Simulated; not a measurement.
# Dielectric response of CeO2 (110) films, part 2 of 6

How well do thin fluorite CeO2 (110) films screen a perpendicular field?

Plane-wave DFT, PBEsol, built-in PAW.

So far. Step 2 (Relaxation, 12 atoms, units 4): The gap is 1.73 eV, with the valence edge 5.05 eV and the conduction edge 3.33 eV under the upper vacuum level.

## Step 3: Single point on the relaxed film, 12 atoms, units 4

The film was relaxed beforehand; a single point on the relaxed positions gives its levels and potential.

Input file input.yaml:

```yaml
crystal:
  lattice:
    - [3.82544769, 0.0, 0.0]
    - [0.0, 5.41, 0.0]
    - [0.0, 0.0, 23.7381715293]
  atoms:
    - { symbol: Ce, position: [0.5, 0.5, 0.3877303744] }
    - { symbol: O, position: [0.0, 0.7366793146, 0.3811425688] }
    - { symbol: O, position: [0.0, 0.2633206854, 0.3811425688] }
    - { symbol: Ce, position: [0.0, 0.0, 0.4543648049] }
    - { symbol: O, position: [0.5, 0.2503823383, 0.4601402965] }
    - { symbol: O, position: [0.5, 0.7496176617, 0.4601402965] }
    - { symbol: Ce, position: [0.5, 0.5, 0.5456352065] }
    - { symbol: O, position: [0.0, 0.7503823224, 0.5398596937] }
    - { symbol: O, position: [0.0, 0.2496176776, 0.5398596937] }
    - { symbol: Ce, position: [0.0, 0.0, 0.6122696264] }
    - { symbol: O, position: [0.5, 0.2366793598, 0.6188574349] }
    - { symbol: O, position: [0.5, 0.7633206402, 0.6188574349] }
kpoints:
  mp_grid: { grid: [8, 6, 1] }
hamiltonian:
  xc: pbesol
scf:
  occupations: { method: fixed }
  convergence: { dr2_threshold: 1.0e-09 }
efield:
  axis: 3
  dipole_correction: true
  ramp_position: 0.97
  ramp_width: 0.06
output:
  eigenvalues: true
  write_potential: true
  write_density: true
  volumetric_format: npy
```

Started as:

```sh
> dft run input.yaml --threads 16 --pin off --max-ram 32768MiB --backend cpu --events-out ev --progress --plain --runs-dir out
```

Numbers of over 12 decimals in the logs are rounded to 6 here.

Log:

```text
[...]
Crystal: 12 atoms, lattice volume = 491.277 Å³
Basis set: ecut = 420 eV, 9577 PW (Γ)
Bands: 60, of which v1, the nominal top of the filled ones, is band 48 counted from 1 (47 counted from 0)
Symmetry: 4 space group operations
k-points: 20 of 48
[...]
SCF iter   1: F=—  HF=-30444.882989 eV  |F-HF|=—  |Δ(HF+E_count)|=         —  Δρ=1.34e-2  dr2=8.93e-1  ethr=1.77e-3  p=0.000 e·Å  D=5.20e-8 V/Å  ΔV_dip=-0.00 eV  dr2_dipole=6.35e-9  V_vac-E_F(+/−)=4.89/4.89 eV  ⟨swp⟩=3.5  Hψ=4641  notcnv=0  defer=74
[...]
SCF iter   3: F=—  HF=-30444.794696 eV  |F-HF|=—  |Δ(HF+E_count)|=   3.48e-1  Δρ=1.60e-3  dr2=7.79e-3  ethr=9.30e-4  p=0.000 e·Å  D=1.19e-5 V/Å  ΔV_dip=-0.00 eV  dr2_dipole=6.20e-9  V_vac-E_F(+/−)=5.03/5.03 eV  ⟨swp⟩=4.2  Hψ=2867  notcnv=0  defer=127
density mixer auto → msr1: gapped (density of states about μ 0.17 of a free-electron gas's, 70 screened modes)
SCF iter   4: F=—  HF=-30444.797020 eV  |F-HF|=—  |Δ(HF+E_count)|=   2.32e-3  Δρ=1.80e-3  dr2=2.18e-2  ethr=8.11e-6  p=0.000 e·Å  D=9.03e-7 V/Å  ΔV_dip=-0.00 eV  dr2_dipole=7.70e-9  V_vac-E_F(+/−)=5.06/5.06 eV  ⟨swp⟩=6.2  Hψ=2984  notcnv=0  defer=201
[...]
SCF iter  15: F=-30444.794935 eV  HF=-30444.794935 eV  |F-HF|=7.28e-10  |Δ(HF+E_count)|=   1.21e-9  Δρ=3.78e-7  dr2=9.62e-10  ethr=1.04e-12  p=0.000 e·Å  D=5.49e-7 V/Å  ΔV_dip=-0.00 eV  dr2_dipole=1.27e-12  V_vac-E_F(+/−)=5.05/5.05 eV  ⟨swp⟩=9.7  Hψ=5025  notcnv=0
SCF 1 converged in 15 iterations: F = -30444.794935 eV  dr2 = 9.62e-10
[...]
SCF converged after 15 iterations
Free energy (F): -30444.794935 eV
[...]
Internal energy: -30444.794935 eV  (E = F + TS)
E sigma→0 (E₀):  -30444.794935 eV
Fermi energy:    0.208803 eV
Dipole field:    D = -0.000000 V/Å  (p = -0.000001 e·Å, saw-weighted, corrected)
Work function:   Φ+ = 5.0533 eV   Φ− = 5.0532 eV
[...]
--- Band table (eV; the first three rows and the last of 20) ---
  k-point 0: bands = [... 44 lower, -0.5254, -0.1895, -0.1277, -0.0724, 1.9425, 1.9811, 1.9954, 2.0431, ... 8 higher]
  k-point 1: bands = [... 44 lower, -0.4711, -0.3319, -0.2003, -0.1731, 1.9443, 1.9929, 2.0012, 2.0451, ... 8 higher]
  k-point 2: bands = [... 44 lower, -0.4468, -0.3828, -0.2740, -0.2047, 1.9440, 1.9738, 2.0248, 2.0770, ... 8 higher]
  k-point 19: bands = [... 44 lower, -0.5009, -0.5009, -0.4081, -0.4081, 1.9391, 1.9391, 1.9924, 1.9924, ... 8 higher]
```

Wall time 9.6 s (16 threads of Arm Neoverse V1, shared host); peak memory 2.5 GiB.

The column dr2 measures how far the density is from self-consistency, as an energy; F and HF (Harris–Foulkes) agree once it is small.

Numbers from this step:

```
dipole along the normal : -1.13e-6 e·Å
```

Running mean over 1.913 Å of the planar mean; the ramp of the sawtooth is left out. Electron's electrostatic potential energy less the highest filled level against z:

```csv
z (Å),electron's electrostatic potential energy less the highest filled level (eV)
3,5.05
4,5.05
5,5.05
6,5.05
7,4.89
8,1.45
9,-4.84
10,-7.14
11,-5.46
12,-4.36
13,-6.08
14,-6.91
15,-3.73
16,3.19
17,4.98
18,5.05
19,5.05
20,5.05
```

The gap is 1.73 eV, with the valence edge 5.05 eV and the conduction edge 3.33 eV under the upper vacuum level.

## Step 4: Atoms held, 12 atoms, units 4, field 0.05 V/Å

A sawtooth potential applies the field, turning back in the middle of the vacuum. With the dipole correction the typed value is the field outside the slab. The induced dipole is small, so the SCF threshold is tight.

input.yaml, as its differences from that of step 3:

```diff
@@ -24,3 +24,3 @@
   occupations: { method: fixed }
-  convergence: { dr2_threshold: 1.0e-09 }
+  convergence: { dr2_threshold: 1.0e-10 }
 efield:
@@ -30,4 +30,4 @@
   ramp_width: 0.06
+  amplitude: 0.05
 output:
-  eigenvalues: true
   write_potential: true
```

Log:

```text
[...]
Crystal: 12 atoms, lattice volume = 491.277 Å³
Basis set: ecut = 420 eV, 9577 PW (Γ)
Bands: 60, of which v1, the nominal top of the filled ones, is band 48 counted from 1 (47 counted from 0)
Symmetry: 4 space group operations
k-points: 20 of 48
[...]
SCF iter   1: F=—  HF=-30466.834419 eV  |F-HF|=—  |Δ(HF+E_count)|=         —  Δρ=1.22e-1  dr2=8.78e1  ethr=3.10e-3  p=0.050 e·Å  D=1.85e-2 V/Å  ΔV_dip=-0.44 eV  dr2_dipole=3.91e-4  V_vac-E_F(+/−)=13.27/12.62 eV  ⟨swp⟩=7.0  Hψ=5576  notcnv=0  defer=157
[...]
SCF iter  23: F=-30444.795906 eV  HF=-30444.795906 eV  |F-HF|=4.73e-11  |Δ(HF+E_count)|=  2.55e-11  Δρ=9.28e-8  dr2=4.39e-11  ethr=1.00e-12  p=0.039 e·Å  D=1.43e-2 V/Å  ΔV_dip=-0.34 eV  dr2_dipole=1.10e-12  V_vac-E_F(+/−)=5.39/4.65 eV  ⟨swp⟩=22.9  Hψ=8755  notcnv=0
SCF 1 converged in 23 iterations: F = -30444.795906 eV  dr2 = 4.39e-11
[...]
SCF converged after 23 iterations
[...]
Free energy (F): -30444.795906 eV
[...]
Internal energy: -30444.795906 eV  (E = F + TS)
E sigma→0 (E₀):  -30444.795906 eV
Fermi energy:    0.224435 eV
Dipole field:    D = 0.014294 V/Å  (p = 0.038809 e·Å, saw-weighted, corrected)
Work function:   not extracted (applied field tilts the vacuum); planar V_es + V_field profile in the machine report
[...]
--- Band table (eV; the first three rows and the last of 20) ---
  k-point 0: bands = [... 44 lower, -0.5261, -0.1899, -0.1311, -0.0683, 1.9400, 1.9800, 1.9974, 2.0406, ... 8 higher]
  k-point 1: bands = [... 44 lower, -0.4726, -0.3319, -0.2030, -0.1693, 1.9425, 1.9916, 2.0021, 2.0429, ... 8 higher]
  k-point 2: bands = [... 44 lower, -0.4502, -0.3795, -0.2761, -0.2026, 1.9425, 1.9738, 2.0228, 2.0727, ... 8 higher]
  k-point 19: bands = [... 44 lower, -0.5140, -0.4879, -0.4166, -0.3994, 1.9297, 1.9475, 1.9795, 2.0053, ... 8 higher]
```

The job ended after 16 s (16 threads; peak memory 2.5 GiB).

Numbers from this step:

```yaml
gap_on_the_k_mesh: 1.705 eV
dipole_along_the_normal: 0.03881 e·Å
```

The dipole is 0.0388 e·Å, and the gap on the mesh 1.705 eV.

## Step 5: Atoms held, 12 atoms, units 4, field -0.05 V/Å

input.yaml, as its differences from that of step 4:

```diff
@@ -30,3 +30,3 @@
   ramp_width: 0.06
-  amplitude: 0.05
+  amplitude: -0.05
 output:
```

Log:

```text
[...]
Crystal: 12 atoms, lattice volume = 491.277 Å³
Basis set: ecut = 420 eV, 9577 PW (Γ)
Bands: 60, of which v1, the nominal top of the filled ones, is band 48 counted from 1 (47 counted from 0)
Symmetry: 4 space group operations
k-points: 20 of 48
[...]
k-point 0: bands = [... 44 lower, -0.5261, -0.1899, -0.1311, -0.0683, 1.9400, 1.9800, 1.9974, 2.0406, ... 8 higher]
  k-point 1: bands = [... 44 lower, -0.4726, -0.3319, -0.2030, -0.1693, 1.9424, 1.9916, 2.0021, 2.0429, ... 8 higher]
  k-point 2: bands = [... 44 lower, -0.4502, -0.3795, -0.2761, -0.2026, 1.9425, 1.9738, 2.0228, 2.0727, ... 8 higher]
  k-point 19: bands = [... 44 lower, -0.5140, -0.4879, -0.4166, -0.3994, 1.9297, 1.9475, 1.9794, 2.0053, ... 8 higher]
[key lines of the parts left out:]
SCF converged after 23 iterations
Free energy (F): -30444.795906 eV
Fermi energy:    0.224438 eV
Dipole field:    D = -0.014295 V/Å  (p = -0.038811 e·Å, saw-weighted, corrected)
```

Wall time 16 s (16 threads); peak memory 2.5 GiB; 3.9 min of CPU time.

The dipole is -0.0388 e·Å, and the gap on the mesh 1.705 eV.

## Step 6: Response with the atoms held, 12 atoms, units 4

This step: plane-wave DFT, PBEsol, built-in PAW; response to a field along the normal, atoms held.

The two fields give this film's response with the atoms held: the electronic part.

Numbers from this step:

* equivalent conductor thickness p/(ε₀AE): 6.787 Å
* distance between the outer atoms: 5.643 Å
* thickness: 7.651 Å

Local field over the applied field, running mean. From the potentials at -0.05 and 0.05 V/Å; running mean over 1.913 Å, taken twice. The local field over applied field by z:

```csv
z (Å),local field over applied field
4.15,1.000
4.60,0.999
5.04,0.997
5.34,0.994
5.79,0.984
6.23,0.962
6.68,0.915
7.12,0.832
7.42,0.757
7.86,0.617
8.31,0.463
8.75,0.323
9.20,0.216
9.64,0.150
9.94,0.129
10.39,0.121
10.83,0.129
11.28,0.142
11.72,0.149
12.02,0.149
12.46,0.142
12.91,0.129
13.35,0.121
13.80,0.129
14.09,0.150
14.54,0.216
14.98,0.323
15.43,0.463
15.87,0.617
16.32,0.757
16.62,0.832
17.06,0.915
17.51,0.962
17.95,0.984
18.40,0.994
18.69,0.997
19.14,0.999
19.58,1.000
```

The induced electron density oscillates, so the rows of the table below give means over windows of 0.5 Å about each position, cut where the curve ends. Its maxima inside the range that stand out by 2 % of the span (Å: e/Å³ per V/Å): 8.16: 0.00360, 9.20: 0.00154, 10.24: 3.7e-4, 11.13: -2.6e-4, 12.31: 8.1e-4, 12.91: 5.0e-4, 13.95: 6.4e-4, 14.84: -8.9e-4. Its minima: 8.90: 8.9e-4, 9.79: -6.4e-4, 10.83: -5.0e-4, 11.42: -8.1e-4, 12.61: 2.6e-4, 13.50: -3.7e-4, 14.54: -0.00154, 15.58: -0.00360.

Electrons, planar mean, per unit field. Induced electron density against z; means over each step:

```csv
z (Å),induced electron density (e/Å³ per V/Å)
4.5,3.2e-6
5.0,1.0e-5
5.5,3.2e-5
6.0,9.5e-5
6.5,2.7e-4
7.0,7.2e-4
7.5,0.00175
8.0,0.00318
8.5,0.00261
9.0,0.00122
9.5,9.3e-5
10.0,-1.5e-4
10.5,6.1e-5
11.0,-3.8e-4
11.5,-6.6e-4
12.0,3.4e-4
12.5,5.0e-4
13.0,2.8e-4
13.5,-1.9e-4
14.0,4.3e-4
14.5,-0.00104
15.0,-0.00154
15.5,-0.00338
16.0,-0.00245
16.5,-0.00113
17.0,-4.3e-4
17.5,-1.6e-4
18.0,-5.5e-5
18.5,-1.7e-5
19.0,-5.6e-6
19.5,-2.1e-6
```

By hand: between -0.05 and 0.05 V/Å the dipole changes by 0.07762 e·Å, a slope of 0.7762 e·Å²/V. A perfect conductor of thickness t has p = ε₀AEt, so t = 180.95 × 0.7762 / 20.696 = 6.79 Å (e/ε₀ = 180.95 V·Å, A in Å²).

The induced dipole is that of a conductor 6.79 Å thick.

## Step 7: Relaxing in the field, 12 atoms, field 0.05 V/Å

This step: plane-wave DFT, PBEsol, built-in PAW.

Now the atoms may follow the field. A weak field makes forces of meV/Å to tens of meV/Å, so the force tolerance is set well below the usual one.

input.yaml, as its differences from that of step 5:

```diff
@@ -30,3 +30,6 @@
   ramp_width: 0.06
-  amplitude: -0.05
+  amplitude: 0.05
+relax:
+  f_tol: 0.0006
+  max_steps: 70
 output:
```

Log:

```text
[...]
Crystal: 12 atoms, lattice volume = 491.277 Å³
Basis set: ecut = 420 eV, 9577 PW (Γ), exchange–correlation on 54×80×320 points (8 copies of the dense FFT grid, shifted against one another)
Bands: 60, of which v1, the nominal top of the filled ones, is band 48 counted from 1 (47 counted from 0)
Symmetry: 4 space group operations
k-points: 20 of 48
[...]
SCF iter   1: F=—  HF=-30466.834123 eV  |F-HF|=—  |Δ(HF+E_count)|=         —  Δρ=1.22e-1  dr2=8.78e1  ethr=3.10e-3  p=0.050 e·Å  D=1.85e-2 V/Å  ΔV_dip=-0.44 eV  dr2_dipole=3.91e-4  V_vac-E_F(+/−)=13.27/12.62 eV  ⟨swp⟩=6.9  Hψ=5552  notcnv=0  defer=156
[...]
SCF iter  22: F=-30444.795788 eV  HF=-30444.795788 eV  |F-HF|=1.71e-10  |Δ(HF+E_count)|=  1.09e-10  Δρ=1.21e-7  dr2=6.14e-11  ethr=1.00e-12  p=0.039 e·Å  D=1.43e-2 V/Å  ΔV_dip=-0.34 eV  dr2_dipole=5.77e-14  V_vac-E_F(+/−)=5.39/4.65 eV  ⟨swp⟩=7.2  Hψ=7958  notcnv=0
SCF 1 converged in 22 iterations: F = -30444.795788 eV  dr2 = 6.14e-11
[...]
relax step   1: F+E_penalty+E_count = -30444.79578828 eV  Δ(F+E_penalty+E_count) = +0.000e0 eV  max|allowed force component| = 4.222e-2 eV/Å  Δτ_max = 0.0000 Å  (22 SCF iters, accepted)
[...]
SCF iter  14: F=-30444.795796 eV  HF=-30444.795796 eV  |F-HF|=4.73e-11  |Δ(HF+E_count)|=  3.64e-11  Δρ=6.30e-8  dr2=1.15e-11  ethr=1.00e-12  p=0.049 e·Å  D=1.80e-2 V/Å  ΔV_dip=-0.43 eV  dr2_dipole=4.84e-13  V_vac-E_F(+/−)=5.36/4.70 eV  ⟨swp⟩=8.0  Hψ=6764  notcnv=0
SCF 2 converged in 14 iterations: F = -30444.795796 eV  dr2 = 1.15e-11
[...]
relax step   2: F+E_penalty+E_count = -30444.79579587 eV  Δ(F+E_penalty+E_count) = -7.595e-6 eV  max|allowed force component| = 4.093e-2 eV/Å  Δτ_max = 0.0030 Å  (14 SCF iters, accepted)
SCF iter   1: F=—  HF=-30444.796375 eV  |F-HF|=—  |Δ(HF+E_count)|=         —  Δρ=1.18e-4  dr2=1.43e-4  ethr=2.79e-6  p=0.049 e·Å  D=1.80e-2 V/Å  ΔV_dip=-0.43 eV  dr2_dipole=6.13e-5  V_vac-E_F(+/−)=5.36/4.70 eV  ⟨swp⟩=2.9  Hψ=2068  notcnv=0  defer=173
[...]
SCF iter  13: F=-30444.795921 eV  HF=-30444.795921 eV  |F-HF|=1.02e-10  |Δ(HF+E_count)|=  5.46e-11  Δρ=4.58e-8  dr2=5.71e-12  ethr=1.00e-12  p=0.044 e·Å  D=1.63e-2 V/Å  ΔV_dip=-0.39 eV  dr2_dipole=2.45e-14  V_vac-E_F(+/−)=5.38/4.69 eV  ⟨swp⟩=7.2  Hψ=6260  notcnv=0
SCF 3 converged in 13 iterations: F = -30444.795921 eV  dr2 = 5.71e-12
relax step   3: F+E_penalty+E_count = -30444.79592099 eV  Δ(F+E_penalty+E_count) = -1.251e-4 eV  max|allowed force component| = 1.765e-3 eV/Å  Δτ_max = 0.0017 Å  (13 SCF iters, accepted)
SCF iter   1: F=—  HF=-30444.795921 eV  |F-HF|=—  |Δ(HF+E_count)|=         —  Δρ=8.00e-6  dr2=7.93e-7  ethr=4.47e-9  p=0.044 e·Å  D=1.63e-2 V/Å  ΔV_dip=-0.39 eV  dr2_dipole=1.07e-7  V_vac-E_F(+/−)=5.38/4.69 eV  ⟨swp⟩=3.1  Hψ=3238  notcnv=0  defer=86
[...]
SCF iter   8: F=-30444.795921 eV  HF=-30444.795921 eV  |F-HF|=1.06e-10  |Δ(HF+E_count)|=  1.56e-10  Δρ=9.86e-8  dr2=5.36e-11  ethr=1.00e-12  p=0.044 e·Å  D=1.62e-2 V/Å  ΔV_dip=-0.39 eV  dr2_dipole=2.02e-13  V_vac-E_F(+/−)=5.38/4.68 eV  ⟨swp⟩=8.1  Hψ=7031  notcnv=0
SCF 4 converged in 8 iterations: F = -30444.795921 eV  dr2 = 5.36e-11
relax step   4: F+E_penalty+E_count = -30444.79592128 eV  Δ(F+E_penalty+E_count) = -2.897e-7 eV  max|allowed force component| = 5.892e-4 eV/Å  Δτ_max = 0.0001 Å  (8 SCF iters, accepted)
NSCF: frozen V_eff on 20 k-points
[...]
SCF converged after 8 iterations
[...]
Free energy (F): -30444.795921 eV
[...]
Internal energy: -30444.795921 eV  (E = F + TS)
E sigma→0 (E₀):  -30444.795921 eV
Fermi energy:    0.211996 eV
Dipole field:    D = 0.016242 V/Å  (p = 0.044098 e·Å, saw-weighted, corrected)
Work function:   not extracted (applied field tilts the vacuum); planar V_es + V_field profile in the machine report
[...]
--- Forces (eV/Å), atoms counted from 1 ---
  atom   1  Ce    -0.00000000     0.00000000    -0.00023612
  atom   2  O     -0.00000000    -0.00010395    -0.00011658
  atom   3  O      0.00000000     0.00010395    -0.00011658
  atom   4  Ce     0.00000000     0.00000000     0.00058906
  atom   5  O     -0.00000000    -0.00001876    -0.00004237
  atom   6  O      0.00000000     0.00001876    -0.00004237
  atom   7  Ce     0.00000000     0.00000000     0.00038519
  atom   8  O     -0.00000000    -0.00005442    -0.00012705
  atom   9  O      0.00000000     0.00005442    -0.00012705
  atom  10  Ce    -0.00000000     0.00000000    -0.00005113
  atom  11  O     -0.00000000     0.00004289    -0.00005816
  atom  12  O      0.00000000    -0.00004289    -0.00005816
  max |Σ_I F_I| component: 1.33e-6 eV/Å
--- Band table (eV; the first three rows and the last of 20) ---
  k-point 0: bands = [... 44 lower, -0.5253, -0.1894, -0.1275, -0.0720, 1.9424, 1.9812, 1.9956, 2.0431, ... 8 higher]
  k-point 1: bands = [... 44 lower, -0.4712, -0.3314, -0.2003, -0.1728, 1.9443, 1.9930, 2.0014, 2.0450, ... 8 higher]
  k-point 2: bands = [... 44 lower, -0.4468, -0.3826, -0.2739, -0.2045, 1.9440, 1.9739, 2.0248, 2.0768, ... 8 higher]
  k-point 19: bands = [... 44 lower, -0.5045, -0.4972, -0.4100, -0.4061, 1.9368, 1.9416, 1.9907, 1.9942, ... 8 higher]
--- Relaxed structure (4 steps of the walk, 4 accepted, 0 SCFs on fresh bases) ---
  F+E_penalty+E_count = -30444.79592128 eV   max|allowed force component| = 5.892e-4 eV/Å
  atoms:
    - { symbol: Ce, position: [0.500000, 0.500000, 0.387783] }
    - { symbol: O, position: [0, 0.736732, 0.381104] }
    - { symbol: O, position: [0, 0.263268, 0.381104] }
    - { symbol: Ce, position: [0, 0, 0.454407] }
    - { symbol: O, position: [0.500000, 0.250331, 0.460132] }
    - { symbol: O, position: [0.500000, 0.749669, 0.460132] }
    - { symbol: Ce, position: [0.500000, 0.500000, 0.545672] }
    - { symbol: O, position: [0, 0.750416, 0.539853] }
    - { symbol: O, position: [0, 0.249584, 0.539853] }
    - { symbol: Ce, position: [0, 0, 0.612327] }
    - { symbol: O, position: [0.500000, 0.236653, 0.618816] }
    - { symbol: O, position: [0.500000, 0.763347, 0.618816] }
```

Elapsed: 36 s, on 16 threads; peak memory 2.5 GiB; 8.2 min of CPU time.

Hardly anything moved in the relaxation; the energy changed by under 0.2 meV an atom.

This step gave:

```
gap on the k-mesh       : 1.722 eV
dipole along the normal : 0.04410 e·Å
```

The relaxation took 4 steps and lowered the energy by 1.3e-4 eV; the largest force on the free atoms ends at 5.9e-4 eV/Å.

The dipole is 0.0441 e·Å, and the gap on the mesh 1.722 eV.

## Step 8: Field on, atoms free, 12 atoms, field -0.05 V/Å

The opposite sign, again from the field-free geometry; the difference of the two cancels what relaxes without a field.

input.yaml, as its differences from that of step 7:

```diff
@@ -30,3 +30,3 @@
   ramp_width: 0.06
-  amplitude: 0.05
+  amplitude: -0.05
 relax:
```

Log:

```text
[...]
Crystal: 12 atoms, lattice volume = 491.277 Å³
Basis set: ecut = 420 eV, 9577 PW (Γ), exchange–correlation on 54×80×320 points (8 copies of the dense FFT grid, shifted against one another)
Bands: 60, of which v1, the nominal top of the filled ones, is band 48 counted from 1 (47 counted from 0)
Symmetry: 4 space group operations
k-points: 20 of 48
[...]
- { symbol: O, position: [0.500000, 0.250416, 0.460147] }
    - { symbol: O, position: [0.500000, 0.749584, 0.460147] }
    - { symbol: Ce, position: [0.500000, 0.500000, 0.545593] }
    - { symbol: O, position: [0, 0.750331, 0.539868] }
    - { symbol: O, position: [0, 0.249669, 0.539868] }
    - { symbol: Ce, position: [0, 0, 0.612217] }
    - { symbol: O, position: [0.500000, 0.236732, 0.618896] }
    - { symbol: O, position: [0.500000, 0.763268, 0.618896] }
[key lines of the parts left out:]
SCF converged after 8 iterations
Free energy (F): -30444.795921 eV
Fermi energy:    0.211997 eV
Dipole field:    D = -0.016242 V/Å  (p = -0.044098 e·Å, saw-weighted, corrected)
```

It took 34 s on 16 threads; peak memory 2.5 GiB; 8.4 min of CPU time.

Hardly anything moved in the relaxation; the energy changed by under 0.2 meV an atom.

The relaxation took 4 steps and lowered the energy by 1.3e-4 eV; the largest force on the free atoms ends at 5.9e-4 eV/Å.

The dipole is -0.0441 e·Å, and the gap on the mesh 1.722 eV.

## Step 9: Response with the atoms relaxed, 12 atoms, units 4

This step: plane-wave DFT, PBEsol, built-in PAW; response to a field along the normal, atoms relaxed.

The two relaxed runs give the static response.

Numbers from this step:

```yaml
equivalent_conductor_thickness_p_eps_0ae: 7.711 Å
```

Local field over the applied field, running mean. From the potentials at -0.05 and 0.05 V/Å; running mean over 1.913 Å, taken twice. Local field over applied field against z:

```csv
z (Å),local field over applied field
4.5,0.999
5.0,0.997
5.5,0.992
6.0,0.978
6.5,0.944
7.0,0.855
7.5,0.719
8.0,0.523
8.5,0.299
9.0,0.124
9.5,-0.0184
10.0,-0.0555
10.5,-0.0172
11.0,0.0425
11.5,0.113
12.0,0.133
12.5,0.0787
13.0,0.00711
13.5,-0.0388
14.0,-0.0526
14.5,0.0488
15.0,0.212
15.5,0.411
16.0,0.634
16.5,0.797
17.0,0.908
17.5,0.966
18.0,0.987
18.5,0.995
19.0,0.998
19.5,1.000
```

The induced dipole is that of a conductor 7.71 Å thick.

(Continued in part 3 of 6.)

[Logs are printed without paths, hosts, clocks, repeated set-up lines and the standing remarks that a program may print on its own settings, such as how far it seeks lower states.]

[Hosts, paths, dates, database ids (printed as entryN), source tags and the programs' standing remarks are cut or masked in the printed files.]

[Maps of the electrostatic potential energy from the program leave out the sawtooth potential of an applied field or a dipole correction, so their vacuum need not be flat; planar profiles and work functions include it.]
